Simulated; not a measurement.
**Ionisation potential and electron affinity of Ge5H (hydrogen-terminated (111) film, 10 layers)**

Wanted: ionisation potential and electron affinity of Ge5H (hydrogen-terminated (111) film, 10 layers) from density functionals and G0W0.

Method: density functionals and G0W0, plane waves, PAW, Coulomb interaction cut off across the vacuum.

This is a report of a sequence of runs, with most program output left out.

### 1. Set-up

The cell holds 12 atoms: 10 Ge and 2 H. Its edges and angles: a = 4.001 Å, b = 4.001 Å, c = 57.000 Å, α = 90.0°, β = 90.0°, γ = 120.0°. It derives from Ge. Vacuum lies along c.

The structure was relaxed with PBEsol (ions only). The runs that relaxed it are not among those shown. The Coulomb interaction is cut off across the vacuum.

### 2. PBEsol, 6×6×1 mesh

Levels along a band path, at the cheap level, show where the edges lie and whether the meshes to come will hold them.

This step: DFT, PBEsol, plane waves, PAW; PAW set soft_1.

input.yaml reads:

```yaml
crystal:
  lattice:
    - [4.000810168, 0.0, 0.0]
    - [-2.000405084, 3.4648032412, 0.0]
    - [0.0, 0.0, 57.0]
  atoms:
    - { symbol: Ge, position: [0.3333333333, 0.6666666667, 0.3788484004] }
    - { symbol: Ge, position: [0.0, 0.0, 0.3925667021] }
    - { symbol: Ge, position: [0.0, 0.0, 0.4354536141] }
    - { symbol: Ge, position: [0.6666666667, 0.3333333333, 0.4498048235] }
    - { symbol: Ge, position: [0.6666666667, 0.3333333333, 0.4928244269] }
    - { symbol: Ge, position: [0.3333333333, 0.6666666667, 0.5071755731] }
    - { symbol: Ge, position: [0.3333333333, 0.6666666667, 0.5501951765] }
    - { symbol: Ge, position: [0.0, 0.0, 0.5645463859] }
    - { symbol: Ge, position: [0.0, 0.0, 0.6074332979] }
    - { symbol: Ge, position: [0.6666666667, 0.3333333333, 0.6211515996] }
    - { symbol: H, position: [0.3333333333, 0.6666666667, 0.3516051831] }
    - { symbol: H, position: [0.6666666667, 0.3333333333, 0.6483948169] }
  periodic: [true, true, false]
kpoints:
  mp_grid: { grid: [6, 6, 1] }
  band_path:
    path:
      - [0, 0, 0]
      - [0.5, 0, 0]
      - [0.3333333333333, 0.3333333333333, 0]
      - [0, 0, 0]
    npoints: 10
hamiltonian:
  xc: pbesol
  pseudopotentials: { kind: paw, paw: { folder: soft_1 }, xc_functional: pbe }
scf:
  occupations: { method: fermi_dirac, width: 0.02 }
  n_extra_bands: 8
output:
  eigenvalues: true
  forces: true
  stress: true
  write_density: true
  write_potential: true
  elf: true
  volumetric_format: npy
```

Launch:

```
$ dft run input.yaml --threads 3 --pin off --max-ram 92160MiB --backend cuda --events-out ev --progress --plain --runs-dir out --devices 1 --max-vram 13GiB
```

Wall time 15 s (1 × NVIDIA H100 80GB HBM3 (shared by 6 runs) with 3 threads of AMD EPYC 7R13 (Zen 3), shared host); peak memory 1.3 GiB; 15 s of CPU time.

This step gave:

| Quantity | Value |
| --- | --- |
| filled bands | 71 |
| gap | 0.2996 eV |
| valence top at | Γ |
| conduction bottom at | Γ |
| least direct gap | 0.2996 eV |
| cell height | 57 Å |
| thickness between outer atoms | 16.92 Å |
| ionisation potential (top face) | 4.278 eV |
| electron affinity (top face) | 3.979 eV |

The gap is direct, at Γ.

The planar mean of the electrostatic potential energy by height above the sheet's middle:

```csv
height above the sheet's middle (Å),planar mean of the electrostatic potential energy (eV)
-12,-1.3e-4
-11,-0.00151
-10,-0.0277
-9,-0.562
-8,-2.12
-7,-9.76
-6,-9.49
-5,-2.38
-4,-8.02
-3,-11.2
-2,-3.66
-1,-6.06
0,-12.2
1,-6.06
2,-3.66
3,-11.2
4,-8.02
5,-2.38
6,-9.49
7,-9.76
8,-2.12
9,-0.562
10,-0.0277
11,-0.00151
12,-1.3e-4
```

### 3. HSE06, 6×6×1 mesh

The screened hybrid is the usual rung above semilocal functionals: a quarter of exact exchange, cut off beyond a few ångström.

This step: DFT, HSE06, plane waves, PAW; PAW set soft_1.

input.yaml: that of step 2 with these lines changed.

```diff
@@ -22,13 +22,9 @@
   band_path:
-    path:
-      - [0, 0, 0]
-      - [0.5, 0, 0]
-      - [0.3333333333333, 0.3333333333333, 0]
-      - [0, 0, 0]
-    npoints: 10
+    path: [[0.0, 0.0, 0.0], [0.5, 0.0, 0.0], [0.3333333333, 0.3333333333, 0.0]]
+    npoints: 1
 hamiltonian:
-  xc: pbesol
-  pseudopotentials: { kind: paw, paw: { folder: soft_1 }, xc_functional: pbe }
+  xc: hse06
+  pseudopotentials: { kind: paw, paw: { folder: soft_1 } }
 scf:
-  occupations: { method: fermi_dirac, width: 0.02 }
+  occupations: { method: fixed }
   n_extra_bands: 8
@@ -36,7 +32 @@
   eigenvalues: true
-  forces: true
-  stress: true
-  write_density: true
-  write_potential: true
-  elf: true
-  volumetric_format: npy
```

The job ended after 2 min (1 × NVIDIA H100 80GB HBM3 (shared by 6 runs) with 3 threads; peak memory 2.5 GiB; 2.8 min of CPU time).

Numbers from this step:

| Property | Result |
| --- | --- |
| gap | 1.001 eV |
| valence top at | Γ |
| conduction bottom at | Γ |
| least direct gap | 1.001 eV |
| cell height | 57 Å |
| thickness between outer atoms | 16.92 Å |
| ionisation potential (top face) | 4.626 eV |
| electron affinity (top face) | 3.625 eV |
| exact-exchange fraction | 0.25 |

The gap stands +0.70 eV against PBEsol.

### 4. G0W0@PBEsol, 542 bands, 6×6×1 mesh

Now the one-shot GW correction: screening in the RPA, then the self-energy of the levels asked for. This step takes PAW set soft_1 files.

This step: G0W0 on PBEsol, plane waves, PAW; PAW set soft_1.

input.yaml: that of step 3 with these lines changed.

```diff
@@ -21,12 +21,12 @@
   mp_grid: { grid: [6, 6, 1] }
-  band_path:
-    path: [[0.0, 0.0, 0.0], [0.5, 0.0, 0.0], [0.3333333333, 0.3333333333, 0.0]]
-    npoints: 1
 hamiltonian:
-  xc: hse06
-  pseudopotentials: { kind: paw, paw: { folder: soft_1 } }
+  xc: pbesol
+  pseudopotentials: { kind: paw, paw: { folder: soft_1 }, xc_functional: pbe }
 scf:
   occupations: { method: fixed }
-  n_extra_bands: 8
-output:
-  eigenvalues: true
+gw:
+  n_empty_bands: 471
+  ecut_chi: 41
+  qp_bands: [v4, c4]
+  qp_kpoints: band_edges
+  screening: { model: contour_deformation }
```

Run time: 38 s. Hardware: 1 × NVIDIA H100 80GB HBM3 (shared by 6 runs) with 3 threads; peak memory 2.6 GiB; 46 s of CPU time.

Numbers from this step:

| Property | Result |
| --- | --- |
| bands summed | 542 |
| plane waves in the screening matrix | 455 |
| G0W0 gap on the mesh | 0.7480 eV |
| k of the valence top | 0, 0, 0 |
| k of the conduction bottom | 0, 0, 0 |
| starting gap on the mesh | 0.2996 eV |
| least direct G0W0 gap on the computed points | 0.7480 eV |

The gap on the mesh goes from 0.30 eV to 0.75 eV, a correction of +0.45 eV. The program marks an edge row as in doubt. Between the two edge states, bare exchange in place of the xc potential would open the gap by 4.67 eV, and correlation takes back 4.23 eV.

### 5. G0W0@PBEsol, 1236 bands, 6×6×1 mesh

Another rung: the empty bands reach about as high as the screening cutoff, so the two stay in balance.

input.yaml: that of step 4 with these lines changed.

```diff
@@ -26,5 +26,6 @@
   occupations: { method: fixed }
+  convergence: { dr2_threshold: 1.0e-10 }
 gw:
-  n_empty_bands: 471
-  ecut_chi: 41
+  n_empty_bands: 1165
+  ecut_chi: 75.0
   qp_bands: [v4, c4]
```

Run time: 3 min. Hardware: 1 × NVIDIA H100 80GB HBM3 (shared by 6 runs) with 3 threads; peak memory 5.6 GiB.

Numbers from this step:

```
bands summed                                 : 1236
plane waves in the screening matrix          : 1143
G0W0 gap on the mesh                         : 0.8535 eV
k of the valence top                         : 0, 0, 0
k of the conduction bottom                   : 0, 0, 0
starting gap on the mesh                     : 0.2996 eV
least direct G0W0 gap on the computed points : 0.8535 eV
```

Against the run with 6×6×1 mesh, 471 empty bands, screening to 41 eV, PAW set soft_1 files, the gap moves by +0.11 eV.

### 6. Edges on one scale

Energies in eV below the vacuum level of the top face. Times are wall times on 1 × NVIDIA H100 80GB HBM3 (shared by 6 runs) with 3 threads of AMD EPYC 7R13 (Zen 3), shared host, good to a factor of about two.

```csv
level,mesh,ionisation potential,electron affinity,difference,time
PBEsol,6×6×1,4.28,3.98,0.30,15 s
HSE06,6×6×1,4.63,3.62,1.00,2 min
"G0W0@PBEsol, 542 bands",6×6×1,4.14,3.39,0.75,38 s
"G0W0@PBEsol, 1236 bands",6×6×1,4.48,3.62,0.85,3 min
```

### 7. Outcome

```json
{"PBEsol": "IP 4.28 eV, EA 3.98 eV", "HSE06": "IP 4.63 eV, EA 3.62 eV", "G0W0@PBEsol, 1236 bands (short of the band limit)": "IP 4.48 eV, EA 3.62 eV", "estimated G0W0 limit": "IP 4.74 eV, EA 3.80 eV", "known limits": "not at the basis limit; coarse mesh for a sheet; no spin-orbit coupling"}
```

**Reading.** From 542 to 1236 bands the ionisation potential grows by +0.34 eV while the gap changes by +0.11 eV. A line in one over the bands estimates limits of 4.74 eV and 3.80 eV. Against PBEsol, G0W0 at that limit moves the valence edge by −0.46 eV and the conduction edge by +0.17 eV. Absolute G0W0 levels, the valence edge above all, usually converge more slowly with bands than the gap, and all values hold for this one mesh. In a film the band edges may be surface states, so its gap need not approach the bulk's. At these cutoffs the gaps of films stand short of the band limit, often by tenths of an eV, while the trend with thickness is less touched. The mesh in the plane is coarse for a sheet; gap and any exciton binding can still move on denser ones. The many-body steps are scalar-relativistic: spin-orbit coupling is not in them. The program marks a band-edge row as in doubt, so the gap is less sure than its digits.

[Paths, hosts, dates, memory and timing lines, banners, echoed tables and standing remarks are left out of the program output.]

[Logs are printed without paths, hosts, clocks, repeated set-up lines and the standing remarks that a program may print on its own settings, such as how far it seeks lower states.]

[Runs of the session that timed out or met a known fault of the program may be left out.]

[Cells called generated may have been cut or substituted from an entry of the Crystallography Open Database or the Materials Project.]

[Hosts, paths, dates, database ids (printed as entryN), source tags and the programs' standing remarks are cut or masked in the printed files.]
